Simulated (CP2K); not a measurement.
# Near-edge X-ray absorption of dimethyl sulfoxide monohydrate by TDDFT, part 2 of 3

Aim: the absorption lines of gas-phase dimethyl sulfoxide monohydrate (S L₂,₃ and O K edges), atom by atom, and how they depend on functional, basis and the core-level correction.

CP2K 2026.2; core excitations of dimethyl sulfoxide monohydrate by linear-response TDDFT with core-valence separation.

So far. Step 2 (Relaxing the start structure): The optimisation converged. Bond lengths (Å): C1–S2 1.817, S2–C3 1.816, S2–O4 1.508, C–H 1.096 to 1.098, O–H 0.969 to 0.989. Step 4 (GW2X correction, S L₂,₃ edge): The lowest line over the strength cut lies at 169.65 eV, against 166.35 eV (PBEh(45%), aug-cc-pVDZ).

## (5) O K edge, PBEh(45%), aug-cc-pVDZ

Level of this step: core excitations by linear-response TDDFT with core-valence separation, all-electron GAPW, PBEh(45%) (CP2K).

These atoms are excited: O4 (bonded to S, takes 1 H bond) and O5 (bonded to 2 H, gives 1 H bond).

run.inp

```
&GLOBAL
  PROJECT mol
  RUN_TYPE ENERGY
  PRINT_LEVEL LOW
  PREFERRED_DIAG_LIBRARY SCALAPACK
&END GLOBAL
&FORCE_EVAL
  &DFT
    BASIS_SET_FILE_NAME EMSL_BASIS_SETS
    POTENTIAL_FILE_NAME POTENTIAL
    AUTO_BASIS RI_XAS MEDIUM
    CHARGE 0
    &MGRID
      CUTOFF 300
      REL_CUTOFF 50
      NGRIDS 5
    &END MGRID
    &QS
      METHOD GAPW
    &END QS
    &POISSON
      PERIODIC NONE
      PSOLVER WAVELET
    &END POISSON
    &SCF
      SCF_GUESS ATOMIC
      EPS_SCF 1.0E-07
      MAX_SCF 60
    &END SCF
    &XC
      &XC_FUNCTIONAL
        &HYB_GGA_XC_PBEH
          _BETA 0.45
        &END HYB_GGA_XC_PBEH
      &END XC_FUNCTIONAL
      &HF
        FRACTION 0.45
        &MEMORY
          MAX_MEMORY 4800
        &END MEMORY
      &END HF
    &END XC
    &XAS_TDP
      &DONOR_STATES
        DEFINE_EXCITED BY_INDEX
        ATOM_LIST 4 5
        STATE_TYPES 1s 1s
        N_SEARCH 9
        LOCALIZE
      &END DONOR_STATES
      TAMM_DANCOFF T
      N_EXCITED 24
      GRID O 150 200
      &KERNEL
        RI_REGION 3
        &XC_FUNCTIONAL
          &HYB_GGA_XC_PBEH
            _BETA 0.45
          &END HYB_GGA_XC_PBEH
        &END XC_FUNCTIONAL
        &EXACT_EXCHANGE
          FRACTION 0.45
        &END EXACT_EXCHANGE
      &END KERNEL
    &END XAS_TDP
    &LOCALIZE
    &END LOCALIZE
  &END DFT
  &SUBSYS
    &CELL
      ABC 13 13 13
      PERIODIC NONE
    &END CELL
    &TOPOLOGY
      &CENTER_COORDINATES
      &END CENTER_COORDINATES
    &END TOPOLOGY
    &COORD
      C     1.667398   -0.223748   -0.091030
      S     0.251769   -1.138716    0.586791
      C    -0.728922   -1.174460   -0.941418
      O    -0.458690   -0.204211    1.533393
      O    -1.193451    2.280341    0.697131
      H     2.364758   -0.065025    0.739619
      H     2.148198   -0.833239   -0.867686
      H     1.324462    0.739460   -0.490574
      H    -0.913379   -0.144989   -1.275532
      H    -1.674803   -1.669872   -0.694395
      H    -0.190015   -1.754781   -1.701712
      H    -1.628855    2.782285    1.402899
      H    -0.968469    1.406956    1.102515
    &END COORD
    &KIND C
      BASIS_SET aug-cc-pVDZ
      POTENTIAL ALL
    &END KIND
    &KIND S
      BASIS_SET aug-cc-pVDZ
      POTENTIAL ALL
    &END KIND
    &KIND O
      BASIS_SET aug-cc-pVDZ
      POTENTIAL ALL
    &END KIND
    &KIND H
      BASIS_SET aug-cc-pVDZ
      POTENTIAL ALL
    &END KIND
  &END SUBSYS
&END FORCE_EVAL
```

Started as:

```bash
$ OMP_NUM_THREADS=2 cp2k.psmp -i run.inp -o run.out
```

Numbers of over 12 decimals in the logs are rounded to 6 here.

What it wrote:

```text
 [... SCF ...]
 Total energy:                                              -629.310739
 [...]
  # Start of calculations for donor state of type 1s for atom   4 of kind O
    The following localized MO(s) have been associated with the donor state(s)
    based on the overlap with the components of a minimal STO basis:
                                             Spin   MO index     overlap(sum)
                                                1          2          0.99722
[...]
Mulliken population analysis retricted to the associated MO(s) yields:
                                                  Spin  MO index     charge
                                                     1         3      0.998
    Calculations done:
    First singlet XAS excitation energy (eV):                529.466288
  !===========================================================================!
  !     End of TDDFPT driven X-rays absorption spectroscopy calculations      !
  !===========================================================================!
 ENERGY| Total FORCE_EVAL ( QS ) energy [hartree]           -629.310739
```

The job ended after 70 s (2 threads of Arm Neoverse V2, shared host; peak memory 2 GiB; 2 min of CPU time).

191 basis functions. The leading line of an atom is its first one with 35 % of the strongest within 2.5 eV of its lowest line over the strength cut. The first lines with a strength over 0.0015, states within 0.01 eV together:

```
                              atom  energy (eV)  states  strength, one atom
  O4 (bonded to S, takes 1 H bond)       528.74       1              0.0362
                                         529.88       1              0.0145
                                         530.73       1              0.0017
                                         531.02       1              0.0087
                                         532.12       1              0.0015
                                         532.73       1              0.0033
                                         533.01       1              0.0054
O5 (bonded to 2 H, gives 1 H bond)       529.47       1              0.0129
                                         530.69       1              0.0029
                                         531.11       1              0.0060
                                         531.45       1              0.0055
                                         531.79       1              0.0044
                                         531.81       1              0.0020
                                         532.38       2              0.0018
```

On this uncorrected scale the thresholds (GW2X ionisation energy less its shift, from the run below) lie at O4 532.3 and O5 531.9 eV; lines above them are discretised continuum.

Broadened with Gaussians of full width 0.5 eV, alike atoms added (oscillator strength per eV; rows of zeros left out):

```csv
E (eV),sum,O4,O5
528.25,0.005,0.005,0.000
528.50,0.036,0.036,0.000
528.75,0.068,0.068,0.000
529.00,0.034,0.032,0.002
529.25,0.019,0.004,0.014
529.50,0.029,0.005,0.024
529.75,0.032,0.022,0.010
530.00,0.024,0.023,0.001
530.25,0.007,0.006,0.001
530.50,0.007,0.003,0.004
530.75,0.019,0.010,0.009
531.00,0.032,0.018,0.015
531.25,0.028,0.010,0.017
531.50,0.020,0.003,0.017
531.75,0.018,0.002,0.016
532.00,0.012,0.003,0.009
532.25,0.009,0.004,0.005
532.50,0.014,0.006,0.008
532.75,0.034,0.013,0.021
533.00,0.040,0.015,0.025
533.25,0.026,0.008,0.017
533.50,0.023,0.014,0.009
533.75,0.027,0.020,0.008
534.00,0.025,0.008,0.016
534.25,0.030,0.005,0.025
534.50,0.032,0.006,0.026
```

## (6) GW2X correction, O K edge

Changed: GW2X switched on. The orbitals of the earlier run with this functional and basis are copied in, so most of the SCF is skipped.

Edit run.inp of step 5 so:

```diff
@@ -25,3 +25,3 @@
     &SCF
-      SCF_GUESS ATOMIC
+      SCF_GUESS RESTART
       EPS_SCF 1.0E-07
@@ -64,2 +64,4 @@
       &END KERNEL
+      &GW2X
+      &END GW2X
     &END XAS_TDP
```

What it wrote:

```text
 [... SCF ...]
 Total energy:                                              -629.310739
 [...]
  # Start of calculations for donor state of type 1s for atom   4 of kind O
    The following localized MO(s) have been associated with the donor state(s)
    based on the overlap with the components of a minimal STO basis:
                                             Spin   MO index     overlap(sum)
                                                1          2          0.99722
[...]
4                        0.000024
      Final GW2X shift for this donor MO (eV):   5.823028
    Calculations done:
    First singlet XAS excitation energy (eV):                535.289311
    Ionization potentials for XPS (GW2X):                    537.687423
  !===========================================================================!
  !     End of TDDFPT driven X-rays absorption spectroscopy calculations      !
  !===========================================================================!
 ENERGY| Total FORCE_EVAL ( QS ) energy [hartree]           -627.618293
```

Wall time 29 s (2 threads); peak memory 2 GiB; 47 s of CPU time.

The closing ENERGY line (-627.618 Ha) differs from the SCF total energy (-629.311 Ha); it is printed after the GW2X step and isn't used here.

Against PBEh(45%) in aug-cc-pVDZ, the leading lines move by +4.14 eV (O4, to 532.88) and +5.82 eV (O5, to 535.29).

```
atom  GW2X shift (eV)  core ionisation energy (eV)  leading line (eV)  term value (eV)
  O4             4.15                       536.42             532.88             3.54
  O5             5.82                       537.69             535.29             2.40
```

## (7) Another functional, S L₂,₃ edge

Changed: functional from PBEh(45%) to PBE0.

run.inp

```
&GLOBAL
  PROJECT mol
  RUN_TYPE ENERGY
  PRINT_LEVEL LOW
  PREFERRED_DIAG_LIBRARY SCALAPACK
&END GLOBAL
&FORCE_EVAL
  &DFT
    BASIS_SET_FILE_NAME EMSL_BASIS_SETS
    POTENTIAL_FILE_NAME POTENTIAL
    AUTO_BASIS RI_XAS MEDIUM
    CHARGE 0
    &MGRID
      CUTOFF 300
      REL_CUTOFF 50
      NGRIDS 5
    &END MGRID
    &QS
      METHOD GAPW
    &END QS
    &POISSON
      PERIODIC NONE
      PSOLVER WAVELET
    &END POISSON
    &SCF
      SCF_GUESS ATOMIC
      EPS_SCF 1.0E-07
      MAX_SCF 60
    &END SCF
    &RELATIVISTIC
      METHOD ZORA
      ZORA_TYPE MP
      TRANSFORMATION ATOM
    &END RELATIVISTIC
    &XC
      &XC_FUNCTIONAL
        &HYB_GGA_XC_PBEH
        &END HYB_GGA_XC_PBEH
      &END XC_FUNCTIONAL
      &HF
        FRACTION 0.25
        &MEMORY
          MAX_MEMORY 4800
        &END MEMORY
      &END HF
    &END XC
    &XAS_TDP
      &DONOR_STATES
        DEFINE_EXCITED BY_INDEX
        ATOM_LIST 2
        STATE_TYPES 2p
        N_SEARCH 9
        LOCALIZE
      &END DONOR_STATES
      TAMM_DANCOFF T
      N_EXCITED 14
      EXCITATIONS RCS_SINGLET
      EXCITATIONS RCS_TRIPLET
      SOC
      GRID S 150 200
      &KERNEL
        RI_REGION 3
        &XC_FUNCTIONAL
          &HYB_GGA_XC_PBEH
          &END HYB_GGA_XC_PBEH
        &END XC_FUNCTIONAL
        &EXACT_EXCHANGE
          FRACTION 0.25
        &END EXACT_EXCHANGE
      &END KERNEL
    &END XAS_TDP
    &LOCALIZE
    &END LOCALIZE
  &END DFT
  &SUBSYS
    &CELL
      ABC 13 13 13
      PERIODIC NONE
    &END CELL
    &TOPOLOGY
      &CENTER_COORDINATES
      &END CENTER_COORDINATES
    &END TOPOLOGY
    &COORD
      C     1.667398   -0.223748   -0.091030
      S     0.251769   -1.138716    0.586791
      C    -0.728922   -1.174460   -0.941418
      O    -0.458690   -0.204211    1.533393
      O    -1.193451    2.280341    0.697131
      H     2.364758   -0.065025    0.739619
      H     2.148198   -0.833239   -0.867686
      H     1.324462    0.739460   -0.490574
      H    -0.913379   -0.144989   -1.275532
      H    -1.674803   -1.669872   -0.694395
      H    -0.190015   -1.754781   -1.701712
      H    -1.628855    2.782285    1.402899
      H    -0.968469    1.406956    1.102515
    &END COORD
    &KIND C
      BASIS_SET aug-cc-pVDZ
      POTENTIAL ALL
    &END KIND
    &KIND S
      BASIS_SET aug-cc-pVDZ
      POTENTIAL ALL
    &END KIND
    &KIND O
      BASIS_SET aug-cc-pVDZ
      POTENTIAL ALL
    &END KIND
    &KIND H
      BASIS_SET aug-cc-pVDZ
      POTENTIAL ALL
    &END KIND
  &END SUBSYS
&END FORCE_EVAL
```

What it wrote:

```text
 [... SCF ...]
 Total energy:                                              -630.985244
 [...]
  # Start of calculations for donor state of type 2p for atom   2 of kind S
    The following localized MO(s) have been associated with the donor state(s)
    based on the overlap with the components of a minimal STO basis:
                                             Spin   MO index     overlap(sum)
                                                1          7          1.55534
[...]
1         9      1.000
    Calculations done:
    First singlet XAS excitation energy (eV):                163.045758
    First triplet XAS excitation energy (eV):                162.830480
    First SOC XAS excitation energy (eV):                    162.487392
  !===========================================================================!
  !     End of TDDFPT driven X-rays absorption spectroscopy calculations      !
  !===========================================================================!
 ENERGY| Total FORCE_EVAL ( QS ) energy [hartree]           -630.985244
```

Run time: 69 s. Hardware: 2 threads; peak memory 1.9 GiB; 1.9 min of CPU time.

The lowest line over the strength cut lies at 162.58 eV, against 166.35 eV (PBEh(45%), aug-cc-pVDZ).

## (8) Another basis, S L₂,₃ edge

Changed: basis from aug-cc-pVDZ to pc-1.

run.inp

```
&GLOBAL
  PROJECT mol
  RUN_TYPE ENERGY
  PRINT_LEVEL LOW
  PREFERRED_DIAG_LIBRARY SCALAPACK
&END GLOBAL
&FORCE_EVAL
  &DFT
    BASIS_SET_FILE_NAME EMSL_BASIS_SETS
    POTENTIAL_FILE_NAME POTENTIAL
    AUTO_BASIS RI_XAS MEDIUM
    CHARGE 0
    &MGRID
      CUTOFF 300
      REL_CUTOFF 50
      NGRIDS 5
    &END MGRID
    &QS
      METHOD GAPW
    &END QS
    &POISSON
      PERIODIC NONE
      PSOLVER WAVELET
    &END POISSON
    &SCF
      SCF_GUESS ATOMIC
      EPS_SCF 1.0E-07
      MAX_SCF 60
    &END SCF
    &RELATIVISTIC
      METHOD ZORA
      ZORA_TYPE MP
      TRANSFORMATION ATOM
    &END RELATIVISTIC
    &XC
      &XC_FUNCTIONAL
        &HYB_GGA_XC_PBEH
          _BETA 0.45
        &END HYB_GGA_XC_PBEH
      &END XC_FUNCTIONAL
      &HF
        FRACTION 0.45
        &MEMORY
          MAX_MEMORY 4800
        &END MEMORY
      &END HF
    &END XC
    &XAS_TDP
      &DONOR_STATES
        DEFINE_EXCITED BY_INDEX
        ATOM_LIST 2
        STATE_TYPES 2p
        N_SEARCH 9
        LOCALIZE
      &END DONOR_STATES
      TAMM_DANCOFF T
      N_EXCITED 14
      EXCITATIONS RCS_SINGLET
      EXCITATIONS RCS_TRIPLET
      SOC
      GRID S 150 200
      &KERNEL
        RI_REGION 3
        &XC_FUNCTIONAL
          &HYB_GGA_XC_PBEH
            _BETA 0.45
          &END HYB_GGA_XC_PBEH
        &END XC_FUNCTIONAL
        &EXACT_EXCHANGE
          FRACTION 0.45
        &END EXACT_EXCHANGE
      &END KERNEL
    &END XAS_TDP
    &LOCALIZE
    &END LOCALIZE
  &END DFT
  &SUBSYS
    &CELL
      ABC 13 13 13
      PERIODIC NONE
    &END CELL
    &TOPOLOGY
      &CENTER_COORDINATES
      &END CENTER_COORDINATES
    &END TOPOLOGY
    &COORD
      C     1.667398   -0.223748   -0.091030
      S     0.251769   -1.138716    0.586791
      C    -0.728922   -1.174460   -0.941418
      O    -0.458690   -0.204211    1.533393
      O    -1.193451    2.280341    0.697131
      H     2.364758   -0.065025    0.739619
      H     2.148198   -0.833239   -0.867686
      H     1.324462    0.739460   -0.490574
      H    -0.913379   -0.144989   -1.275532
      H    -1.674803   -1.669872   -0.694395
      H    -0.190015   -1.754781   -1.701712
      H    -1.628855    2.782285    1.402899
      H    -0.968469    1.406956    1.102515
    &END COORD
    &KIND C
      BASIS_SET pc-1
      POTENTIAL ALL
    &END KIND
    &KIND S
      BASIS_SET pc-1
      POTENTIAL ALL
    &END KIND
    &KIND O
      BASIS_SET pc-1
      POTENTIAL ALL
    &END KIND
    &KIND H
      BASIS_SET pc-1
      POTENTIAL ALL
    &END KIND
  &END SUBSYS
&END FORCE_EVAL
```

What it wrote:

```text
 [... SCF ...]
 Total energy:                                              -630.948710
 [...]
  # Start of calculations for donor state of type 2p for atom   2 of kind S
    The following localized MO(s) have been associated with the donor state(s)
    based on the overlap with the components of a minimal STO basis:
                                             Spin   MO index     overlap(sum)
                                                1          7          1.54933
[...]
1         9      1.000
    Calculations done:
    First singlet XAS excitation energy (eV):                166.163360
    First triplet XAS excitation energy (eV):                165.734255
    First SOC XAS excitation energy (eV):                    165.438934
  !===========================================================================!
  !     End of TDDFPT driven X-rays absorption spectroscopy calculations      !
  !===========================================================================!
 ENERGY| Total FORCE_EVAL ( QS ) energy [hartree]           -630.948710
```

Elapsed: 42 s, on 2 threads; peak memory 1.3 GiB; 63 s of CPU time.

The lowest line over the strength cut lies at 165.66 eV, against 166.35 eV (PBEh(45%), aug-cc-pVDZ).

```
                    atom  energy (eV)  states  strength, one atom
S2 (bonded to 2 C and O)       165.66       2              0.0007
                               165.82       2              0.0055
                               165.84       2              0.0012
                               166.32       1              0.0028
```

(Part 2 of 3 ends here.)

[Banner, clock and machine lines of the logs are left out without a mark of their own.]

[Logs are printed without paths, hosts, clocks, repeated set-up lines and the standing remarks that a program may print on its own settings, such as how far it seeks lower states.]

[Hosts, paths, dates, database ids (printed as entryN), source tags and the programs' standing remarks are cut or masked in the printed files.]
